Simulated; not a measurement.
# The 2H-WSSe monolayer between two gates

Wanted: Fermi level and gate voltage of the 2H-WSSe monolayer as it is charged.

Method: plane-wave DFT, PBE-D3(BJ), built-in PAW, in the first sound run; inputs show where later runs differ.

**1. The starting structure**

The cell holds 3 atoms: 1 Se, 1 W and 1 S. Its edges and angles: a = 3.250 Å, b = 3.250 Å, c = 38.205 Å, α = 90.0°, β = 90.0°, γ = 120.0°. Vacuum lies along c.

Structure file:

```cif
data_structure
_symmetry_space_group_name_H-M 'P 1'
_symmetry_Int_Tables_number 1
_cell_length_a 3.2500
_cell_length_b 3.2500
_cell_length_c 38.2048
_cell_angle_alpha 90.000
_cell_angle_beta 90.000
_cell_angle_gamma 120.000
_cell_volume 349.47
loop_
_atom_site_label
_atom_site_type_symbol
_atom_site_fract_x
_atom_site_fract_y
_atom_site_fract_z
_atom_site_occupancy
Se1 Se 0.33333 0.66667 0.45282 1
W2 W 0.00000 0.00000 0.50284 1
S3 S 0.33333 0.66667 0.54718 1
```

**2. Relaxing the slab**

The starting cell is a guess, so the in-plane lattice and the atoms are relaxed first, with the slab cut off from its images along the normal.

input.yaml

```yaml
crystal:
  lattice:
    - [3.25, 0.0, 0.0]
    - [-1.625, 2.8145825623, 0.0]
    - [0.0, 0.0, 38.2048128075]
  atoms:
    - { symbol: Se, position: [0.3333333333, 0.6666666667, 0.4528225302] }
    - { symbol: W, position: [0.0, 0.0, 0.5028350755] }
    - { symbol: S, position: [0.3333333333, 0.6666666667, 0.5471774698] }
  periodic: [true, true, false]
kpoints:
  mp_grid: { grid: [12, 12, 1] }
hamiltonian:
  xc: pbe
  dispersion: d3bj
scf:
  occupations: { method: fermi_dirac, width: 0.05 }
  convergence: { dr2_threshold: 1.0e-09 }
relax:
  f_tol: 0.004
  max_steps: 90
  cell: {}
output:
  write_potential: true
  write_density: true
  volumetric_format: npy
```

On the command line:

```sh
dft run input.yaml --threads 4 --pin off --max-ram 8192MiB --backend cpu --events-out ev --progress --plain --runs-dir out
```

Numbers of over 12 decimals in the logs are rounded to 6 here.

The log of the run:

```text
Warning: relax.cell: scf.convergence.dr2_threshold = 1e-9 eV is looser than the 1.62082495149e-10 eV advised for a relaxation that steers and ends on the stress (1e-10 eV for each atom of the cell: 3, times the square of relax.cell.stress_2d_tol = 0.05 N/m over 13.6 Å (the atoms' height at the walk's start and 5 Å past either face), 3.675e-2 GPa, over a crystal's default 0.05). What an SCF threshold leaves in a stress goes as its square root, and in the free energy as the threshold itself, and one threshold admits the most on a small cell: [figures from the program's tests cut] Set scf.convergence.dr2_threshold to 1.62082495149e-10 eV or tighter. [rest of the remark cut]
Engine: dft, aarch64-unknown-linux-gnu
Pseudopotentials: kind: paw
Pseudopotential: Se, paw, valence charge 16, recommended cutoff 420 eV (normal), Se.paw
Pseudopotential: W, paw, valence charge 14, recommended cutoff 420 eV (normal), W.paw
Pseudopotential: S, paw, valence charge 6, recommended cutoff 420 eV (normal), S.paw
Functional definition: PBE
  parameter kappa = 0.804
  parameter beta = 0.066725
  exchange = pbe_x(kappa = kappa, mu = beta*pi^2/3)
  correlation = pbe_c(beta = beta)
Crystal: 3 atoms, lattice volume = 349.474 Å³
Basis set: ecut = 420 eV, 6943 PW (Γ), exchange–correlation on 48×48×512 points (8 copies of the dense FFT grid, shifted against one another)
Bands: 22, of which v1, the nominal top of the filled ones, is band 18 counted from 1 (17 counted from 0)
Symmetry: 6 space group operations
Space group: P3m1 (ITA 156), of the structure as read, at distance tolerance 7.0e-5 Å
k-points: 19 of 144 (time reversal used)
Non-local potential: Se, projectors of the file, l = 0: 2, l = 1: 2, l = 2: 3, l = 3: 1
Non-local potential: W, projectors of the file, l = 0: 3, l = 1: 2, l = 2: 2, l = 3: 1
Non-local potential: S, projectors of the file, l = 0: 2, l = 1: 2, l = 2: 2
PAW form: soft (Blöchl's): semilocal exchange-correlation on the pseudo side does not see the compensation charge
PAW one-centre angular grid: Se, 590 points (default); XC on 64 Gauss nodes
PAW one-centre angular grid: W, 590 points (default); XC on 64 Gauss nodes
PAW one-centre angular grid: S, 110 points (default); XC on 64 Gauss nodes
Initial density: superposition of atomic densities (neutral atoms: chi_scale 0, normalization atom), corrected by the library's trained network
Initial wavefunctions: pseudopotential atomic-orbital guess
Functional: x = pbe(κ = 0.804, μ = 0.219515), c = pbe(β = 0.066725)
SCF iter   1: F=—  HF=-16758.460566 eV  |F-HF|=—  |Δ(HF+E_count)|=         —  Δρ=2.86e-3  dr2=2.27e-1  ethr=1.77e-3  ⟨swp⟩=13.6  Hψ=3214  notcnv=0
preconditioner: auto → Resta (q_TF=auto, 1.868 Å⁻¹)  ε∞=2.2  [insulator: Δε(μ)=1.224 eV  Ē_g=7.748 eV  σ=0.050 eV  W_gap=1.00  n_scr=22 (ndim 8)  ℏωp=8.4 eV  f_vac=0.803  D(μ)=0.00/eV (n_scr^D=0)  ε∞_Penn≈2.2  vacuum switching on, ρ_ref=4.4e-3 e/Å³]
SCF iter   2: F=—  HF=-16758.545268 eV  |F-HF|=—  |Δ(HF+E_count)|=   8.47e-2  Δρ=5.53e-3  dr2=1.33e0  ethr=6.31e-4  ⟨swp⟩=4.2  Hψ=894  notcnv=0  recentre
SCF iter   3: F=—  HF=-16758.449415 eV  |F-HF|=—  |Δ(HF+E_count)|=   9.59e-2  Δρ=1.41e-3  dr2=7.94e-3  ethr=6.31e-4  ⟨swp⟩=3.4  Hψ=723  notcnv=0
SCF iter   4: F=—  HF=-16758.454135 eV  |F-HF|=—  |Δ(HF+E_count)|=   4.72e-3  Δρ=5.98e-4  dr2=3.59e-3  ethr=2.21e-5  ⟨swp⟩=3.9  Hψ=1190  notcnv=0
SCF iter   5: F=—  HF=-16758.453596 eV  |F-HF|=—  |Δ(HF+E_count)|=   5.40e-4  Δρ=2.28e-4  dr2=7.07e-4  ethr=9.98e-6  ⟨swp⟩=2.3  Hψ=536  notcnv=0
SCF iter   6: F=—  HF=-16758.453500 eV  |F-HF|=—  |Δ(HF+E_count)|=   9.51e-5  Δρ=1.67e-4  dr2=1.78e-4  ethr=1.96e-6  ⟨swp⟩=3.3  Hψ=796  notcnv=0
SCF iter   7: F=—  HF=-16758.453467 eV  |F-HF|=—  |Δ(HF+E_count)|=   3.34e-5  Δρ=2.07e-5  dr2=4.35e-6  ethr=4.94e-7  ⟨swp⟩=3.4  Hψ=881  notcnv=0
SCF iter   8: F=—  HF=-16758.453456 eV  |F-HF|=—  |Δ(HF+E_count)|=   1.06e-5  Δρ=4.77e-6  dr2=1.09e-7  ethr=1.21e-8  ⟨swp⟩=3.5  Hψ=758  notcnv=0
SCF iter   9: F=—  HF=-16758.453455 eV  |F-HF|=—  |Δ(HF+E_count)|=   1.22e-6  Δρ=1.09e-6  dr2=9.10e-9  ethr=3.03e-10  ⟨swp⟩=3.7  Hψ=984  notcnv=0
SCF iter  10: F=—  HF=-16758.453455 eV  |F-HF|=—  |Δ(HF+E_count)|=   1.10e-8  Δρ=4.58e-7  dr2=1.58e-9  ethr=2.53e-11  ⟨swp⟩=3.2  Hψ=915  notcnv=0
SCF iter  11: F=-16758.453455 eV  HF=-16758.453455 eV  |F-HF|=8.73e-10  |Δ(HF+E_count)|=   4.73e-9  Δρ=1.70e-7  dr2=5.73e-10  ethr=2.78e-12  ⟨swp⟩=12.9  Hψ=3183  notcnv=0
SCF 1 converged in 11 iterations: F = -16758.453455 eV  dr2 = 5.73e-10
  greatest PAW one-centre occupation: 1.000 electrons in one spin orbital (limit 2), on the Se atom at site 0 (counted from 0), in its partial waves of l = 2
relax step   1: F+E_penalty+E_count = -16758.45345527 eV  Δ(F+E_penalty+E_count) = +0.000e0 eV  max|allowed force component| = 2.695e0 eV/Å  Δτ_max = 0.0000 Å  P = -6.500 N/m  Ω = 349.474 Å³  fix = [c, alpha, beta]  reactions: c +0.000 N/m  (11 SCF iters, accepted)
Crystal: 3 atoms, lattice volume = 346.527 Å³
Basis set: ecut = 420 eV, 6907 PW (Γ), exchange–correlation on 48×48×512 points (8 copies of the dense FFT grid, shifted against one another)
Initial density: handed on by an earlier stage of this run
Initial wavefunctions: those handed on with the density
iter 1 solved again at ethr=6.67e-4 eV; its pass at ethr=3.10e-3 eV (dr2=2.40e-1 eV) is discarded
SCF iter   1: F=—  HF=-16759.009492 eV  |F-HF|=—  |Δ(HF+E_count)|=         —  Δρ=6.24e-3  dr2=2.46e-1  ethr=6.67e-4  ⟨swp⟩=2.1  Hψ=3531  notcnv=0
preconditioner: auto → Resta (q_TF=auto, 1.871 Å⁻¹)  ε∞=2.0  [insulator: Δε(μ)=1.637 eV  Ē_g=8.420 eV  σ=0.050 eV  W_gap=1.00  n_scr=22 (ndim 8)  ℏωp=8.5 eV  f_vac=0.814  D(μ)=0.00/eV (n_scr^D=0)  ε∞_Penn≈2.0  vacuum switching on, ρ_ref=5.1e-3 e/Å³]
SCF iter   2: F=—  HF=-16758.998415 eV  |F-HF|=—  |Δ(HF+E_count)|=   1.11e-2  Δρ=4.43e-3  dr2=2.13e-1  ethr=6.67e-4  ⟨swp⟩=3.9  Hψ=898  notcnv=0
SCF iter   3: F=—  HF=-16758.966451 eV  |F-HF|=—  |Δ(HF+E_count)|=   3.20e-2  Δρ=1.96e-3  dr2=1.25e-2  ethr=5.92e-4  ⟨swp⟩=2.4  Hψ=739  notcnv=0
SCF iter   4: F=—  HF=-16758.969822 eV  |F-HF|=—  |Δ(HF+E_count)|=   3.37e-3  Δρ=1.17e-3  dr2=4.19e-2  ethr=3.47e-5  ⟨swp⟩=3.6  Hψ=998  notcnv=0
SCF iter   5: F=—  HF=-16758.965960 eV  |F-HF|=—  |Δ(HF+E_count)|=   3.86e-3  Δρ=3.66e-4  dr2=8.08e-4  ethr=3.47e-5  ⟨swp⟩=2.8  Hψ=666  notcnv=0
SCF iter   6: F=—  HF=-16758.965894 eV  |F-HF|=—  |Δ(HF+E_count)|=   6.62e-5  Δρ=1.30e-4  dr2=1.09e-4  ethr=2.24e-6  ⟨swp⟩=3.8  Hψ=959  notcnv=0
SCF iter   7: F=—  HF=-16758.965876 eV  |F-HF|=—  |Δ(HF+E_count)|=   1.79e-5  Δρ=3.92e-5  dr2=1.22e-5  ethr=3.03e-7  ⟨swp⟩=3.3  Hψ=891  notcnv=0
SCF iter   8: F=—  HF=-16758.965884 eV  |F-HF|=—  |Δ(HF+E_count)|=   8.16e-6  Δρ=1.14e-5  dr2=8.51e-7  ethr=3.38e-8  ⟨swp⟩=2.3  Hψ=624  notcnv=0
SCF iter   9: F=—  HF=-16758.965881 eV  |F-HF|=—  |Δ(HF+E_count)|=   2.57e-6  Δρ=1.72e-6  dr2=1.36e-8  ethr=2.36e-9  ⟨swp⟩=3.7  Hψ=946  notcnv=0
SCF iter  10: F=—  HF=-16758.965881 eV  |F-HF|=—  |Δ(HF+E_count)|=   2.99e-8  Δρ=8.51e-7  dr2=3.76e-9  ethr=3.77e-11  ⟨swp⟩=3.8  Hψ=1008  notcnv=0
SCF iter  11: F=-16758.965881 eV  HF=-16758.965881 eV  |F-HF|=1.49e-10  |Δ(HF+E_count)|=   1.74e-9  Δρ=1.83e-7  dr2=1.41e-10  ethr=2.78e-12  ⟨swp⟩=10.5  Hψ=3674  notcnv=0
SCF 2 converged in 11 iterations: F = -16758.965881 eV  dr2 = 1.41e-10
relax step   2: F+E_penalty+E_count = -16758.96588139 eV  Δ(F+E_penalty+E_count) = -5.124e-1 eV  max|allowed force component| = 8.750e-1 eV/Å  Δτ_max = 0.1967 Å  P = -0.602 N/m  Ω = 346.527 Å³  energy of the carried Pulay correction = +7.241e-5 eV  fix = [c, alpha, beta]  reactions: c +0.000 N/m  (11 SCF iters, accepted)
Crystal: 3 atoms, lattice volume = 343.611 Å³
Basis set: ecut = 420 eV, 6811 PW (Γ), exchange–correlation on 48×48×512 points (8 copies of the dense FFT grid, shifted against one another)
iter 1 solved again at ethr=8.47e-6 eV; its pass at ethr=3.10e-3 eV (dr2=3.05e-3 eV) is discarded
SCF iter   1: F=—  HF=-16758.980895 eV  |F-HF|=—  |Δ(HF+E_count)|=         —  Δρ=6.94e-4  dr2=3.17e-3  ethr=8.47e-6  ⟨swp⟩=3.7  Hψ=3793  notcnv=0
preconditioner: auto → Resta (q_TF=auto, 1.873 Å⁻¹)  ε∞=2.0  [insulator: Δε(μ)=1.794 eV  Ē_g=8.518 eV  σ=0.050 eV  W_gap=1.00  n_scr=22 (ndim 8)  ℏωp=8.5 eV  f_vac=0.811  D(μ)=0.00/eV (n_scr^D=0)  ε∞_Penn≈2.0  vacuum switching on, ρ_ref=5.3e-3 e/Å³]
SCF iter   2: F=—  HF=-16758.981201 eV  |F-HF|=—  |Δ(HF+E_count)|=   3.06e-4  Δρ=5.24e-4  dr2=8.64e-3  ethr=8.47e-6  ⟨swp⟩=2.7  Hψ=726  notcnv=0  recentre
SCF iter   3: F=—  HF=-16758.980566 eV  |F-HF|=—  |Δ(HF+E_count)|=   6.35e-4  Δρ=4.18e-4  dr2=1.06e-3  ethr=8.47e-6  ⟨swp⟩=2.7  Hψ=622  notcnv=0
SCF iter   4: F=—  HF=-16758.980451 eV  |F-HF|=—  |Δ(HF+E_count)|=   1.16e-4  Δρ=1.06e-4  dr2=2.77e-5  ethr=2.95e-6  ⟨swp⟩=2.7  Hψ=604  notcnv=0
SCF iter   5: F=—  HF=-16758.980461 eV  |F-HF|=—  |Δ(HF+E_count)|=   9.72e-6  Δρ=4.22e-5  dr2=1.27e-5  ethr=7.70e-8  ⟨swp⟩=3.5  Hψ=987  notcnv=0
SCF iter   6: F=—  HF=-16758.980460 eV  |F-HF|=—  |Δ(HF+E_count)|=   6.42e-8  Δρ=1.78e-5  dr2=8.51e-7  ethr=3.52e-8  ⟨swp⟩=2.7  Hψ=600  notcnv=0
SCF iter   7: F=—  HF=-16758.980457 eV  |F-HF|=—  |Δ(HF+E_count)|=   3.09e-6  Δρ=5.11e-6  dr2=8.84e-8  ethr=2.36e-9  ⟨swp⟩=3.9  Hψ=1079  notcnv=0
SCF iter   8: F=—  HF=-16758.980457 eV  |F-HF|=—  |Δ(HF+E_count)|=   3.45e-8  Δρ=1.65e-6  dr2=8.63e-9  ethr=2.45e-10  ⟨swp⟩=2.9  Hψ=824  notcnv=0
SCF iter   9: F=-16758.980457 eV  HF=-16758.980457 eV  |F-HF|=4.26e-9  |Δ(HF+E_count)|=   1.81e-8  Δρ=5.25e-7  dr2=8.27e-10  ethr=2.78e-12  ⟨swp⟩=11.3  Hψ=3962  notcnv=0
SCF 3 converged in 9 iterations: F = -16758.980457 eV  dr2 = 8.27e-10
relax step   3: F+E_penalty+E_count = -16758.98045746 eV  Δ(F+E_penalty+E_count) = -1.458e-2 eV  max|allowed force component| = 6.412e-2 eV/Å  Δτ_max = 0.0205 Å  P = -0.175 N/m  Ω = 343.611 Å³  energy of the carried Pulay correction = +1.446e-4 eV  fix = [c, alpha, beta]  reactions: c +0.000 N/m  (9 SCF iters, accepted)
[...]
relax step   4: F+E_penalty+E_count = -16758.98062913 eV  Δ(F+E_penalty+E_count) = -1.717e-4 eV  max|allowed force component| = 1.327e-2 eV/Å  Δτ_max = 0.0030 Å  P = +0.050 N/m  Ω = 343.225 Å³  energy of the carried Pulay correction = +1.542e-4 eV  fix = [c, alpha, beta]  reactions: c +0.000 N/m  (8 SCF iters, accepted)
[...]
relax step   5: F+E_penalty+E_count = -16758.98063576 eV  Δ(F+E_penalty+E_count) = -6.628e-6 eV  max|allowed force component| = 1.067e-3 eV/Å  Δτ_max = 0.0005 Å  P = +0.000 N/m  Ω = 343.325 Å³  energy of the carried Pulay correction = +1.517e-4 eV  fix = [c, alpha, beta]  reactions: c +0.000 N/m  (6 SCF iters, accepted)
Initial wavefunctions: pseudopotential atomic-orbital guess (no wavefunctions were taken with the density)
iter 1 solved again at ethr=1.05e-7 eV; its pass at ethr=3.10e-3 eV (dr2=3.77e-5 eV) is discarded
SCF iter   1: F=—  HF=-16758.980458 eV  |F-HF|=—  |Δ(HF+E_count)|=         —  Δρ=1.18e-5  dr2=6.97e-8  ethr=1.05e-7  ⟨swp⟩=7.1  Hψ=5605  notcnv=0
SCF iter   2: F=—  HF=-16758.980459 eV  |F-HF|=—  |Δ(HF+E_count)|=   9.15e-7  Δρ=6.00e-6  dr2=1.84e-8  ethr=1.94e-10  ⟨swp⟩=4.5  Hψ=1174  notcnv=0
SCF iter   3: F=—  HF=-16758.980459 eV  |F-HF|=—  |Δ(HF+E_count)|=   1.45e-8  Δρ=1.30e-6  dr2=4.11e-8  ethr=5.11e-11  ⟨swp⟩=3.0  Hψ=847  notcnv=0
SCF iter   4: F=—  HF=-16758.980459 eV  |F-HF|=—  |Δ(HF+E_count)|=   3.20e-9  Δρ=7.41e-7  dr2=4.31e-9  ethr=5.11e-11  ⟨swp⟩=3.0  Hψ=640  notcnv=0
SCF iter   5: F=-16758.980459 eV  HF=-16758.980459 eV  |F-HF|=3.97e-10  |Δ(HF+E_count)|=  3.64e-12  Δρ=2.22e-7  dr2=1.31e-10  ethr=2.78e-12  ⟨swp⟩=14.7  Hψ=3877  notcnv=0
SCF 6 converged in 5 iterations: F = -16758.980459 eV  dr2 = 1.31e-10
relax step   6: F+E_penalty+E_count = -16758.98045890 eV  Δ(F+E_penalty+E_count) = +1.769e-4 eV  max|allowed force component| = 9.890e-4 eV/Å  Δτ_max = 0.0000 Å  P = +0.003 N/m  Ω = 343.325 Å³  fix = [c, alpha, beta]  reactions: c +0.000 N/m  stress off target by 2.86e-3 N/m on what of the cell is left free  SCF on the basis re-selected at this cell (its energy is not comparable with the rows above)  (5 SCF iters)
basis re-selected at this cell: Δ(F+E_penalty+E_count) = +1.769e-4 eV, ΔP = +0.003 N/m vs the last step (what re-selecting the basis moved, of the pressure what is left beyond the Pulay correction that the steps carried, after the strain that the cell walked since its last selection, with what the two solves' SCF thresholds leave and, on support functions, any second-order correction that the steps lacked; it is no m [...]
SCF converged after 5 iterations
Free energy (F): -16758.980459 eV
Harris-Foulkes:  -16758.980459 eV  (|F-HF|=3.97e-10)
Internal energy: -16758.980459 eV  (E = F + TS)
E sigma→0 (E₀):  -16758.980459 eV
Fermi energy:    -4.528079 eV
--- Per-component energies (eV) ---
  E_band       = -1141.771800
  E_kinetic    = 677.654168
  E_local      = -108326.640764  (includes V_loc(G=0)·N_el)
  E_nonlocal   = -566.421746
  E_hartree    = 53705.341532
  E_xc         = -469.180055
  E_vxc        = -425.657627  (∫ρ·V_xc dr)
  E_paw        = -11074.258199  (= ΣΔE_a)
  E_vpaw       = 88.611226  (= ΣTr[D̂ρ^β])
  E_aug_tail   = -0.000667  (compensation charges beyond the density's cutoff)
  E_ewald      = 49295.496589
  E_disp       = -0.971315  (pairwise vdW)
  E_smearing   = -0.000000  (= −TS)
  E_closure    = 0.000000  (closes the sum)
  Σ components = -16758.980459   (vs F -16758.980459, Δ=0.00e0)
--- Forces (eV/Å), atoms counted from 1 ---
  atom   1  Se     0.00000000    -0.00000000     0.00067471
  atom   2  W      0.00000000     0.00000000     0.00031640
  atom   3  S      0.00000000     0.00000000    -0.00098791
  max |Σ_I F_I| component: 3.20e-6 eV/Å
--- 2D stress c σ (N/m, compression-positive) ---
        0.002864       0.000000       0.000000
        0.000000       0.002864       0.000000
        0.000000       0.000000       0.000000
  P = ½ c Tr σ = 0.0029 N/m
--- Band table (eV; the first three rows and the last of 19) ---
  k-point 0: bands = [... 14 lower, -7.7013, -6.6055, -6.6055, -5.5453, -2.4177, -2.4177, -2.1755, -2.1755]
  k-point 1: bands = [... 14 lower, -7.8369, -6.7594, -6.6423, -5.5796, -2.6238, -2.5325, -2.3712, -2.1503]
  k-point 2: bands = [... 14 lower, -7.8160, -7.0252, -6.8237, -5.7933, -3.2030, -2.6181, -2.5820, -1.7357]
  k-point 18: bands = [... 14 lower, -9.1916, -8.6925, -7.7692, -5.3932, -3.5801, -2.3291, -1.5778, -0.0597]
  the weakly bound empty levels are not read free of the cell's end (no_gap_told)
--- Relaxed structure (5 steps of the walk, 5 accepted, 1 SCFs on fresh bases) ---
  F+E_penalty+E_count = -16758.98045890 eV   max|allowed force component| = 9.890e-4 eV/Å   (the final SCF, on the basis selected at the relaxed cell)
  cell:  # Å, volume = 343.3253 Å³
    - [3.221281, 0.0, 0.0]
    - [-1.610640, 2.789711, 0.0]
    - [0.0, 0.0, 38.2048128075]
  atoms:
    - { symbol: Se, position: [0.333333, 0.666667, 0.457500] }
    - { symbol: W, position: [0.0, -3.700743415524894e-17, 0.502477] }
    - { symbol: S, position: [0.333333, 0.666667, 0.542858] }
```

Run time: 24 s. Hardware: 4 threads of Arm Neoverse V1, shared host; peak memory 0.68 GiB.

The steps of the relaxation:

| step | energy less that of the first step (eV) | largest force component (eV/Å) | volume (Å³) |
| --- | --- | --- | --- |
| 1 | 0.0000 | 2.6948 | 349.47 |
| 2 | -0.5124 | 0.8750 | 346.53 |
| 3 | -0.5270 | 0.0641 | 343.61 |
| 4 | -0.5272 | 0.0133 | 343.22 |
| 5 | -0.5272 | 0.0011 | 343.33 |
| 6* | -0.5270 | 0.0010 | 343.33 |

Relaxation steps marked * repeat the geometry before them on a plane-wave basis chosen anew for their cell, so energy and pressure can jump there.

Forces are held to the 6 operations that the run works with; a distortion that breaks them can't arise in this run.

| cell as run | before | after | change |
| --- | --- | --- | --- |
| a (Å) | 3.250 | 3.221 | -0.9 % |
| b (Å) | 3.250 | 3.221 | -0.9 % |

The atoms that moved most (Å, along periodic axes as changes of fractional coordinates times the final cell, across vacuum about the mean position):

| atom | dx | dy | dz | length |
| --- | --- | --- | --- | --- |
| Se1 | 0.000 | 0.000 | 0.179 | 0.179 |
| S3 | 0.000 | 0.000 | -0.165 | 0.165 |
| W2 | 0.000 | 0.000 | -0.014 | 0.014 |

Final coordinates:

```
Se W S
1.0
     3.22128    0.00000    0.00000
    -1.61064    2.78971    0.00000
     0.00000    0.00000   38.20481
Se W S
1 1 1
Direct
  0.33333 0.66667 0.45750
  0.00000 0.00000 0.50248
  0.33333 0.66667 0.54286
```

The lattice constant a goes from 3.250 to 3.221 Å.

[end of part 1 of 3]

[Logs are printed without paths, hosts, clocks, repeated set-up lines and the standing remarks that a program may print on its own settings, such as how far it seeks lower states.]

[Hosts, paths, dates, database ids (printed as entryN), source tags and the programs' standing remarks are cut or masked in the printed files.]

[Maps of the electrostatic potential energy from the program leave out the sawtooth potential of an applied field or a dipole correction, so their vacuum need not be flat; planar profiles and work functions include it.]
